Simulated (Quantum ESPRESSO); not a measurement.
# Mo(110), 5 layers against a metal electrode: a series in the charge of the slab, part 2 of 4

What law, if any, do the results for Mo(110), 5 layers against a metal electrode follow against the charge of the slab?

Quantum ESPRESSO 7.5; plane-wave DFT, PBE, GBRV ultrasoft pseudopotentials.

So far. Step 2 (Relaxing cell and ions of the reference):  The last row is no step: it is a fresh SCF in the final cell with a new plane-wave basis, -0 meV from the row before.

## (3) Relaxation with pw.x of the reference

What the set-up leaves free in this member is relaxed.

System of this step: Mo(110), 5 layers. The cell holds 5 atoms: 5 Mo. Cell: a = 2.735 Å, b = 2.735 Å, c = 23.975 Å, α = 90.0°, β = 90.0°, γ = 70.5°. It derives from Mo. Vacuum lies along c.

ref.relax.in

```
&control
  prefix = 'ref.relax'
  outdir = './out'
  pseudo_dir = './pseudo'
  nstep = 40
  forc_conv_thr = 0.001
  calculation = 'relax'
/
&system
  ibrav = 0
  nat = 5
  ntyp = 1
  ecutwfc = 40
  ecutrho = 200
  occupations = 'smearing'
  smearing = 'mv'
  degauss = 0.02
/
&electrons
  conv_thr = 1e-08
  mixing_beta = 0.4
  electron_maxstep = 120
  mixing_mode = 'local-TF'
/
&ions
/
ATOMIC_SPECIES
  Mo  95.9500  mo_pbe_v1.uspp.F.UPF
CELL_PARAMETERS angstrom
  2.23345124671256 -1.57928852200000 0.00000000000000
  2.23345124671256 1.57928852200000 0.00000000000000
  0.00000000000000 0.00000000000000 23.97464805351690
ATOMIC_POSITIONS crystal
  Mo  0.000000000000 0.000000000000 0.313682249539
  Mo  0.500000000000 0.500000000000 0.406841124770
  Mo  0.000000000000 0.000000000000 0.500000000000 0 0 0
  Mo  0.500000000000 0.500000000000 0.593158875230
  Mo  0.000000000000 0.000000000000 0.686317750461
K_POINTS automatic
  12 12 1 0 0 0
```

Run with:

```sh
$ OMP_NUM_THREADS=1 mpirun -n 4 pw.x -nk 4 -in ref.relax.in > ref.relax.out
```

The program printed:

```text
[banner, memory and clock lines left out]
Program PWSCF v.7.5 starts

          URL

     Message from routine setup:
     using ibrav=0 with symmetry is DISCOURAGED, use correct ibrav instead

     G-vector sticks info

     bravais-lattice index     =            0
     lattice parameter (alat)  =       5.1692  a.u.
     unit-cell volume          =    1141.3446 (a.u.)^3
     number of atoms/cell      =            5
     number of atomic types    =            1
     number of electrons       =        70.00
     number of Kohn-Sham states=           42
     kinetic-energy cutoff     =      40.0000  Ry
     charge density cutoff     =     200.0000  Ry
     scf convergence threshold =      1.0E-08
     mixing beta               =       0.4000
     number of iterations used =            8  local-TF  mixing
     energy convergence thresh.=      1.0E-04
     force convergence thresh. =      1.0E-03
     Exchange-correlation= SLA  PW   PBE  PBE
                           (   1   4   3   4   0   0   0)
     nstep                     =           40

     celldm(1)=   5.169172  celldm(2)=   0.000000  celldm(3)=   0.000000
     celldm(4)=   0.000000  celldm(5)=   0.000000  celldm(6)=   0.000000

     crystal axes: (cart. coord. in units of alat)
               a(1) = (   0.816497  -0.577350   0.000000 )
               a(2) = (   0.816497   0.577350   0.000000 )
               a(3) = (   0.000000   0.000000   8.764560 )

     reciprocal axes: (cart. coord. in units 2 pi/alat)
               b(1) = (  0.612372 -0.866025  0.000000 )
               b(2) = (  0.612372  0.866025 -0.000000 )
               b(3) = ( -0.000000  0.000000  0.114096 )

     PseudoPot. # 1 for Mo read from file:
     ./pseudo/mo_pbe_v1.uspp.F.UPF
     Pseudo is Ultrasoft + core correction, Zval = 14.0
     Generated by new atomic code, or converted to UPF format
     Using radial grid of  889 points,  6 beta functions with:
                l(1) =   0
                l(2) =   0
                l(3) =   1
                l(4) =   1
                l(5) =   2
                l(6) =   2
     Q(r) pseudized with  6 coefficients,  rinner =    1.000   1.000   1.000
                                                       1.000   1.000

     atomic species   valence    mass     pseudopotential
     Mo               14.00    95.95000     Mo( 1.00)

      8 Sym. Ops., with inversion, found

   Cartesian axes

     site n.     atom                  positions (alat units)
         1        Mo     tau(   1) = (   0.0000000   0.0000000   2.7492870  )
         2        Mo     tau(   2) = (   0.8164966   0.0000000   3.5657836  )
         3        Mo     tau(   3) = (   0.0000000   0.0000000   4.3822802  )
         4        Mo     tau(   4) = (   0.8164966   0.0000000   5.1987767  )
         5        Mo     tau(   5) = (   0.0000000   0.0000000   6.0152733  )

     number of k points=    43  Marzari-Vanderbilt smearing, width (Ry)=  0.0200
                       cart. coord. in units 2pi/alat
        k(    1) = (   0.0000000   0.0000000   0.0000000), wk =   0.0138889
        k(    2) = (   0.0510310   0.0721688   0.0000000), wk =   0.0555556
        k(    3) = (   0.1020621   0.1443376   0.0000000), wk =   0.0555556
        k(    4) = (   0.1530931   0.2165064   0.0000000), wk =   0.0555556
        k(    5) = (   0.2041241   0.2886751   0.0000000), wk =   0.0555556
        k(    6) = (   0.2551552   0.3608439   0.0000000), wk =   0.0555556
        k(    7) = (  -0.3061862  -0.4330127   0.0000000), wk =   0.0277778
        k(    8) = (   0.1020621   0.0000000   0.0000000), wk =   0.0277778
        k(    9) = (   0.1530931   0.0721688   0.0000000), wk =   0.0555556
        k(   10) = (   0.2041241   0.1443376   0.0000000), wk =   0.0555556
        k(   11) = (   0.2551552   0.2165064   0.0000000), wk =   0.0555556
        k(   12) = (   0.3061862   0.2886751   0.0000000), wk =   0.0555556
        k(   13) = (  -0.2551552  -0.5051815   0.0000000), wk =   0.0555556
        k(   14) = (  -0.2041241  -0.4330127   0.0000000), wk =   0.0555556
        k(   15) = (  -0.1530931  -0.3608439   0.0000000), wk =   0.0555556
        k(   16) = (  -0.1020621  -0.2886751   0.0000000), wk =   0.0555556
        k(   17) = (  -0.0510310  -0.2165064   0.0000000), wk =   0.0555556
        k(   18) = (  -0.0000000  -0.1443376   0.0000000), wk =   0.0277778
        k(   19) = (   0.2041241   0.0000000   0.0000000), wk =   0.0277778
        k(   20) = (   0.2551552   0.0721688   0.0000000), wk =   0.0555556
        k(   21) = (   0.3061862   0.1443376   0.0000000), wk =   0.0555556
        k(   22) = (   0.3572173   0.2165064   0.0000000), wk =   0.0555556
        k(   23) = (  -0.2041241  -0.5773503   0.0000000), wk =   0.0555556
        k(   24) = (  -0.1530931  -0.5051815   0.0000000), wk =   0.0555556
        k(   25) = (  -0.1020621  -0.4330127   0.0000000), wk =   0.0555556
        k(   26) = (  -0.0510310  -0.3608439   0.0000000), wk =   0.0555556
        k(   27) = (   0.0000000  -0.2886751   0.0000000), wk =   0.0277778
        k(   28) = (   0.3061862   0.0000000   0.0000000), wk =   0.0277778
        k(   29) = (   0.3572173   0.0721688   0.0000000), wk =   0.0555556
        k(   30) = (   0.4082483   0.1443376   0.0000000), wk =   0.0555556
        k(   31) = (  -0.1530931  -0.6495191   0.0000000), wk =   0.0555556
        k(   32) = (  -0.1020621  -0.5773503   0.0000000), wk =   0.0555556
        k(   33) = (  -0.0510310  -0.5051815   0.0000000), wk =   0.0555556
        k(   34) = (   0.0000000  -0.4330127   0.0000000), wk =   0.0277778
        k(   35) = (   0.4082483   0.0000000   0.0000000), wk =   0.0277778
        k(   36) = (   0.4592793   0.0721688   0.0000000), wk =   0.0555556
        k(   37) = (  -0.1020621  -0.7216878   0.0000000), wk =   0.0555556
        k(   38) = (  -0.0510310  -0.6495191   0.0000000), wk =   0.0555556
        k(   39) = (  -0.0000000  -0.5773503   0.0000000), wk =   0.0277778
        k(   40) = (   0.5103104  -0.0000000   0.0000000), wk =   0.0277778
        k(   41) = (  -0.0510310  -0.7938566   0.0000000), wk =   0.0555556
        k(   42) = (   0.0000000  -0.7216878   0.0000000), wk =   0.0277778
        k(   43) = (  -0.6123724   0.0000000   0.0000000), wk =   0.0138889

     Dense  grid:    54525 G-vectors     FFT dimensions: (  24,  24, 216)

     Smooth grid:    38955 G-vectors     FFT dimensions: (  24,  24, 192)

     Check: negative core charge=   -0.000001

     Initial potential from superposition of free atoms

     starting charge      69.9947, renormalised to      70.0000

     negative rho (up, down):  3.250E-03 0.000E+00
[...]
4.3961   4.4386   4.7187   4.7612   5.2678   5.4079   5.9448   6.0134
     6.2415   6.8049   6.8568   7.1031   7.7305   8.5905   9.1286   9.5165
     9.5492   9.8681

          k = 0.0000-0.4330 0.0000 (  4910 PWs)   bands (ev):

   -53.5635 -53.5603 -53.5080 -53.3487 -53.3487 -28.1434 -28.0896 -28.0176
   -27.9244 -27.7464 -27.7057 -27.6323 -27.5904 -27.5640 -27.4125 -27.4105
   -27.3266 -27.2395 -27.2167 -27.1573   3.7190   3.7579   4.0716   4.4713
     4.5529   4.5736   4.8047   4.8488   4.9955   5.4866   5.9640   6.1295
     6.1689   6.4763   6.5138   6.6518   7.6023   8.4699   8.6399   9.2208
     9.5372   9.8550

          k = 0.4082 0.0000 0.0000 (  4850 PWs)   bands (ev):

   -53.5796 -53.5467 -53.4451 -53.2928 -53.2908 -28.0927 -28.0586 -28.0312
   -27.9692 -27.8433 -27.7968 -27.7666 -27.6941 -27.6909 -27.5392 -27.5101
   -27.3089 -27.2927 -27.2056 -27.0859   2.8294   3.0278   3.2547   3.3896
     3.6757   3.6898   4.2074   4.7051   4.9031   5.6419   5.7481   7.2555
     7.3815   7.5514   7.8673   8.0625   8.4210   8.4857   8.7221   8.8990
     9.0929   9.2574

          k = 0.4593 0.0722 0.0000 (  4886 PWs)   bands (ev):

   -53.5521 -53.5221 -53.4261 -53.2743 -53.2728 -28.2165 -28.1686 -28.0548
   -28.0047 -27.9077 -27.8606 -27.8266 -27.7440 -27.7393 -27.5862 -27.4929
   -27.3429 -27.3354 -27.1957 -27.0962   2.8152   2.9550   2.9662   3.2833
     3.4880   3.6411   4.0667   4.5515   4.6920   5.1764   6.1201   6.9646
     7.6528   7.7839   8.1088   8.3969   8.5306   8.7129   8.7654   9.1329
     9.9160  10.2250

          k =-0.1021-0.7217 0.0000 (  4898 PWs)   bands (ev):

   -53.5303 -53.5058 -53.4200 -53.2683 -53.2675 -28.2660 -28.2226 -28.1168
   -28.0156 -27.9636 -27.8802 -27.8614 -27.7866 -27.7325 -27.6277 -27.4967
   -27.3676 -27.3328 -27.1830 -27.1296   2.9004   2.9980   3.2071   3.4530
     3.4596   3.8025   4.2633   4.4494   4.5813   4.7999   6.1760   6.3436
     7.4705   7.7569   8.0522   8.4853   8.7601   8.8525   8.8694   9.3063
     9.6837  10.1817

          k =-0.0510-0.6495 0.0000 (  4904 PWs)   bands (ev):

   -53.5189 -53.5023 -53.4297 -53.2766 -53.2764 -28.2138 -28.1794 -28.1022
   -28.0409 -27.9657 -27.9005 -27.8836 -27.7689 -27.7557 -27.6432 -27.5309
   -27.3719 -27.2922 -27.1840 -27.1829   3.1212   3.3811   3.6200   3.6604
     3.8486   4.0024   4.5163   4.5248   4.6852   4.7920   5.7869   5.9863
     6.8344   7.6007   7.7564   8.0548   8.7998   9.1666   9.2718   9.4712
     9.5889  10.0298

          k =-0.0000-0.5774 0.0000 (  4878 PWs)   bands (ev):

   -53.5198 -53.5123 -53.4539 -53.2969 -53.2969 -28.1274 -28.0863 -28.0742
   -28.0151 -27.9964 -27.8853 -27.8633 -27.6794 -27.6748 -27.6729 -27.5427
   -27.3418 -27.2666 -27.2329 -27.1940   3.5854   3.8561   3.9366   3.9645
     4.0173   4.2066   4.5675   4.7516   4.8920   5.4255   5.6546   5.7564
     6.3474   7.2442   7.2882   7.3969   8.4202   8.9867   9.3860   9.6746
     9.6897   9.7009

          k = 0.5103-0.0000 0.0000 (  4874 PWs)   bands (ev):

   -53.5336 -53.5034 -53.4071 -53.2552 -53.2537 -28.3193 -28.2522 -28.0821
   -27.9696 -27.9323 -27.8704 -27.8701 -27.8537 -27.8113 -27.6219 -27.4905
   -27.3896 -27.3724 -27.1998 -27.0860   2.4898   2.6423   2.6915   2.9176
     3.2853   3.3731   3.6804   4.5637   4.5988   5.3763   6.1518   7.1243
     7.9383   8.0317   8.4734   8.8164   9.1151   9.2057   9.3384  10.2036
    10.5874  10.5890

          k =-0.0510-0.7939 0.0000 (  4904 PWs)   bands (ev):

   -53.5205 -53.4925 -53.4003 -53.2486 -53.2474 -28.3606 -28.2898 -28.1138
   -27.9777 -27.9631 -27.9028 -27.8971 -27.8814 -27.8069 -27.6478 -27.4982
   -27.3966 -27.3874 -27.1923 -27.0978   2.4999   2.5584   2.7352   2.9210
     3.2272   3.3928   3.6858   4.4811   4.5671   5.1481   6.3069   6.7268
     7.9223   8.1826   8.6094   8.8291   9.2447   9.2822   9.4226  10.3834
    10.5311  10.9899

          k = 0.0000-0.7217 0.0000 (  4910 PWs)   bands (ev):

   -53.5155 -53.4921 -53.4082 -53.2564 -53.2557 -28.3142 -28.2436 -28.0669
   -28.0263 -28.0009 -27.8885 -27.8737 -27.8623 -27.8556 -27.6566 -27.5293
   -27.4028 -27.3411 -27.1836 -27.1333   2.7317   2.8384   3.0879   3.2755
     3.3649   3.7031   4.0653   4.4062   4.6370   4.8377   6.0919   6.2399
     7.4024   8.0789   8.5801   8.6671   9.0365   9.4219   9.5453  10.1835
    10.2994  10.3968

          k =-0.6124 0.0000 0.0000 (  4862 PWs)   bands (ev):

   -53.5167 -53.4876 -53.3932 -53.2414 -53.2400 -28.4019 -28.3274 -28.1420
   -27.9646 -27.9447 -27.9322 -27.9312 -27.8853 -27.8005 -27.6519 -27.4817
   -27.4189 -27.4013 -27.1973 -27.0859   2.3189   2.4329   2.5635   2.7285
     3.1337   3.2209   3.4833   4.4920   4.5419   5.2811   6.3651   7.0573
     8.0333   8.3330   8.3482   9.0029   9.2146   9.3190  10.0196  10.7610
    10.7776  11.4990

     the Fermi energy is     7.5202 ev

!    total energy              =    -696.51407595 Ry
     estimated scf accuracy    <          6.3E-11 Ry
     smearing contrib. (-TS)   =       0.00111976 Ry
     internal energy E=F+TS    =    -696.51519572 Ry

     The total energy is F=E-TS. E is the sum of the following terms:
     one-electron contribution =   -5544.67121916 Ry
     hartree contribution      =    2780.70532044 Ry
     xc contribution           =     -96.58311082 Ry
     ewald contribution        =    2164.03381383 Ry

     convergence has been achieved in  12 iterations

     negative rho (up, down):  3.477E-03 0.000E+00

     Forces acting on atoms (cartesian axes, Ry/au):

     atom    1 type  1   force =     0.00000000    0.00000000    0.00197211
     atom    2 type  1   force =     0.00000000    0.00000000    0.00564431
     atom    3 type  1   force =     0.00000000    0.00000000    0.00000000
     atom    4 type  1   force =     0.00000000    0.00000000   -0.00564431
     atom    5 type  1   force =     0.00000000    0.00000000   -0.00197211

     Total force =     0.008455     Total SCF correction =     0.000055
     Energy error            =      1.2E-04 Ry
     Gradient error          =      5.6E-03 Ry/Bohr

     number of scf cycles    =   6
     number of bfgs steps    =   5

     energy             old  =    -696.5139596296 Ry
     energy             new  =    -696.5140759539 Ry

     CASE: energy            _new < energy            _old

     new trust radius        =       0.0194313436 bohr
     new conv_thr            =       0.0000000001 Ry

ATOMIC_POSITIONS (crystal)
Mo               0.0000000000        0.0000000000        0.3168136345
Mo               0.5000000000        0.5000000000        0.4053973845
Mo               0.0000000000        0.0000000000        0.5000000000    0   0   0
Mo               0.5000000000        0.5000000000        0.5946026155
Mo               0.0000000000        0.0000000000        0.6831863655

     XML data file
     NEW-OLD atomic charge density approx. for the potential

     Check: negative core charge=   -0.000001

     negative rho (up, down):  3.478E-03 0.000E+00

     per-process dynamical memory:    78.3 Mb

     Self-consistent Calculation

     iteration #  1     ecut=    40.00 Ry     beta= 0.40
     Davidson diagonalization with overlap
     ethr =  1.00E-06,  avg # of iterations =  6.0

     negative rho (up, down):  3.450E-03 0.000E+00

     total energy              =    -696.51423871 Ry
     estimated scf accuracy    <       0.00101770 Ry

     iteration #  2     ecut=    40.00 Ry     beta= 0.40
     Davidson diagonalization with overlap
     ethr =  1.45E-06,  avg # of iterations =  1.0

     negative rho (up, down):  3.419E-03 0.000E+00

     total energy              =    -696.51423573 Ry
     estimated scf accuracy    <       0.00025603 Ry

     iteration #  3     ecut=    40.00 Ry     beta= 0.40
     Davidson diagonalization with overlap
     ethr =  3.66E-07,  avg # of iterations =  1.6

     negative rho (up, down):  3.417E-03 0.000E+00

     total energy              =    -696.51424684 Ry
     estimated scf accuracy    <       0.00000587 Ry

     iteration #  4     ecut=    40.00 Ry     beta= 0.40
     Davidson diagonalization with overlap
     ethr =  8.38E-09,  avg # of
```

Wall time 22 min (4 MPI ranks of Intel Xeon at 2.50GHz (Skylake/Cascade Lake), shared host); peak memory 0.63 GiB.

Step by step:

```csv
step,energy less that of the first step (eV),largest force (eV/Å)
1,0.0000,0.6732
2,-0.0318,0.5263
3,-0.0545,0.3696
4,-0.0682,0.1308
5,-0.0695,0.1318
6,-0.0710,0.1451
7,-0.0734,0.1357
8,-0.0760,0.0835
9,-0.0766,0.0211
```

The atoms that moved most (Å):

```csv
atom,dx,dy,dz,length
Mo1,0.000,0.000,0.098,0.098
Mo5,0.000,0.000,-0.098,0.098
Mo2,0.000,0.000,-0.014,0.014
Mo4,0.000,0.000,0.014,0.014
```

The relaxed structure:

```xyz
5
Lattice="2.2335 -1.5793 0.0000 2.2335 1.5793 0.0000 0.0000 0.0000 23.9746" Properties=species:S:1:pos:R:3
Mo    0.0000    0.0000    7.6186
Mo    2.2335    0.0000    9.7397
Mo    0.0000    0.0000   11.9873
Mo    2.2335    0.0000   14.2350
Mo    0.0000    0.0000   16.3561
```

The relaxation lowers the energy by 15 meV an atom. On the free atoms the largest force ends at 0.021 eV/Å.

Numbers from this step:

| Quantity | Value |
| --- | --- |
| free energy | -9476.5623 eV |
| Fermi energy | 7.517 eV |

(Continued in part 3 of 4.)

[Logs are printed without paths, hosts, clocks, repeated set-up lines and the standing remarks that a program may print on its own settings, such as how far it seeks lower states.]

[Hosts, paths, dates, database ids (printed as entryN), source tags and the programs' standing remarks are cut or masked in the printed files.]

[Maps of the electrostatic potential energy from the unnamed code leave out the sawtooth potential of an applied field or a dipole correction, so their vacuum need not be flat; planar profiles and work functions include it.]
